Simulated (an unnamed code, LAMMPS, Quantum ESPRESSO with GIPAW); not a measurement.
# Si4Al6Sr7O24: predicting 87Sr parameters site by site

The model is an aluminosilicate glass of 41 atoms, Si4Al6Sr7O24, relaxed by DFT.

```
Si Al Sr O
1.0
     8.83784    0.14176   -0.68034
     0.14176    8.23938    0.28284
    -0.68034    0.28284    8.21435
Si Al Sr O
4 6 7 24
Direct
  0.88559 0.54023 0.22795
  0.55397 0.20942 0.89725
  0.09976 0.41661 0.75933
  0.20671 0.01424 0.19675
  0.75304 0.84451 0.37430
  0.63348 0.24723 0.30302
  0.42080 0.39887 0.58990
  0.27701 0.96576 0.82443
  0.42150 0.69640 0.31219
  0.22520 0.39292 0.15835
  0.17359 0.72625 0.54467
  0.74922 0.51564 0.59684
  0.53434 0.98040 0.59914
  0.90211 0.25062 0.00281
  0.01250 0.17637 0.46420
  0.92982 0.83875 0.85132
  0.52879 0.61384 0.98122
  0.22365 0.39938 0.62581
  0.95129 0.30529 0.70907
  0.10941 0.96900 0.67641
  0.39602 0.13522 0.80900
  0.21496 0.94955 0.01562
  0.05192 0.43615 0.24268
  0.73897 0.06110 0.35639
  0.69763 0.09036 0.87076
  0.56833 0.26777 0.08568
  0.43983 0.59922 0.51051
  0.75196 0.80669 0.59074
  0.02531 0.03133 0.20902
  0.78136 0.40211 0.31894
  0.16690 0.35924 0.95024
  0.39309 0.80558 0.77780
  0.27827 0.19101 0.24350
  0.90433 0.69775 0.34174
  0.59352 0.75908 0.25613
  0.34546 0.55593 0.17378
  0.53036 0.28034 0.46979
  0.03109 0.60317 0.74137
  0.55368 0.38885 0.78414
  0.30550 0.87615 0.33453
  0.81691 0.57954 0.03407
```

Atoms are numbered through the whole cell, in this order.

```csv
atom,surroundings,mean bond (Å)
Sr11,Sr[7],2.581
Sr12,Sr[8],2.701
Sr13,Sr[7],2.676
Sr14,Sr[7],2.693
Sr15,Sr[8],2.716
Sr16,Sr[6],2.674
Sr17,Sr[6],2.584
```

**Question.** What NMR parameters does DFT with PBE give for these sites (GIPAW shieldings, PAW field gradients)?

σ_iso holds no macroscopic shape term. C_Q is for 87Sr.

```csv
atom,σ_iso (ppm),span (ppm),C_Q (MHz),η_Q
Sr11,2801,136,-51.8,0.48
Sr12,2818,208,-64.2,0.95
Sr13,2799,276,58.8,0.02
Sr14,2820,114,63.7,0.44
Sr15,2845,279,-68.9,0.96
Sr16,2980,72,-14.08,0.91
Sr17,2819,284,43.3,0.78
```

The 87Sr classes overlap, and bond length explains only part of their spread (correlation with the shift (read from the shieldings) -0.22 over 7 atoms). A cell this small, quenched at 20 K/ps, samples local units but gives no reliable shares of them. Strain and the lack of motion tend to raise the couplings of tetrahedral and modifier sites above measured ones. The response used a single k-point, (¼, ¼, ¼). In tests on three oxide cells of about 25 atoms that left errors of 1 to 3.5 ppm on Si and Al, under 1 ppm on B, Li and H and 5 to 12 ppm on O (r.m.s., against a shifted 2×2×2 mesh); other nuclei were not tested. Spans missed by up to 10 ppm on Si and Al and by tens of ppm on O, so none are given for anions.

Simulated data, not a measurement (program: the unnamed code and Quantum ESPRESSO with GIPAW).

Wall times in the study that this comes from, which may hold more runs than are used here (PBE, Sr7Al6Si4O24, 41 atoms), on shared hosts:

| program | run | k-mesh | cutoff | hardware | wall time |
| --- | --- | --- | --- | --- | --- |
| unnamed code | SCF and fields at the nuclei | 2×2×2 | 420 eV | 4 threads of Arm Neoverse V1 | 32 s |

Each time is that of one step. Some steps read the files of earlier runs, which need not all be listed here.

[Logs are printed without paths, hosts, clocks, repeated set-up lines and the standing remarks that a program may print on its own settings, such as how far it seeks lower states.]

[Hosts, paths, dates, database ids (printed as entryN), source tags and the programs' standing remarks are cut or masked in the printed files.]

[Where a shifted k mesh is named, it is that of the shielding runs; field gradients and relaxations by the unnamed code can have run on the unshifted mesh.]

[This study's Quantum ESPRESSO runs used a patched development version (8.0dev).]
